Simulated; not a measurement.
Records of electronic-structure calculations.

**Relaxing Zr2CO2 MXene, 4 layers (80 atoms)**

The cell holds 80 atoms: 16 C, 32 Zr and 32 O. Its edges and angles: a = 6.752 Å, b = 6.752 Å, c = 40.780 Å, α = 90.0°, β = 90.0°, γ = 120.0°. It derives from Zr2CO2 (Zr2CO2 MXene). 4 layers of Zr2CO2 MXene (a = 3.31 A), 2 x 2 cells, biaxial strain +2 %, every second layer slid by 0.833 of a1 + 2 a2; facing atoms 2.84, 2.72, 2.82 A apart; 14 A of vacuum; then relaxed. Regions: layer 1, 20 atoms (4 C, 8 Zr and 8 O); layer 2, 20 atoms (4 C, 8 Zr and 8 O); layer 3, 20 atoms (4 C, 8 Zr and 8 O); layer 4, 20 atoms (4 C, 8 Zr and 8 O). Vacuum lies along c.

* method: Kohn-Sham DFT, PBE+D4, PAW (set soft_2), plane waves
* program: unnamed code
* settings of one run: cutoff 420 eV, 2×2×1 k-mesh, Fermi-Dirac occupations, smearing width 0.05 eV
* cost: 3 runs, 12 min in all on 8 threads of Arm Neoverse V2, shared host (the runs of this entry)
* notes: The program’s warnings: xc potential rough in thin density.
* energy change in the relaxation: -65.08 meV/atom
* r.m.s. displacement: 1.61 Å
* largest displacement: 2.191 Å
* free energy per atom: -1952.1296 eV/atom
* r.m.s. force component: 0.00312 eV/Å
* spacing of highest filled and lowest empty level: 0.7369 eV
* potential in mid-vacuum, over the Fermi level: 4.747 eV
* wall time of the 3 DFT runs: 12 min

Relaxation lowers the energy by 65.1 meV/atom and moves atoms by 1.6 Å r.m.s.; the r.m.s. force component goes from 0.42 to 0.0031 eV/Å, and the gap from 0.803 to 0.737 eV. By the final cutoffs 0 of 192 bonded pairs parted and 24 joined. First to last step the energy falls by 5.206 eV; the largest move, 2.19 Å, is that of O10, with 11 other atoms within 2 % of it. Judged within 0.08 Å, the space group went from C2/m to P-3m1.

[Hosts, paths, dates, database ids (printed as entryN), source tags and the programs' standing remarks are cut or masked in the printed files.]
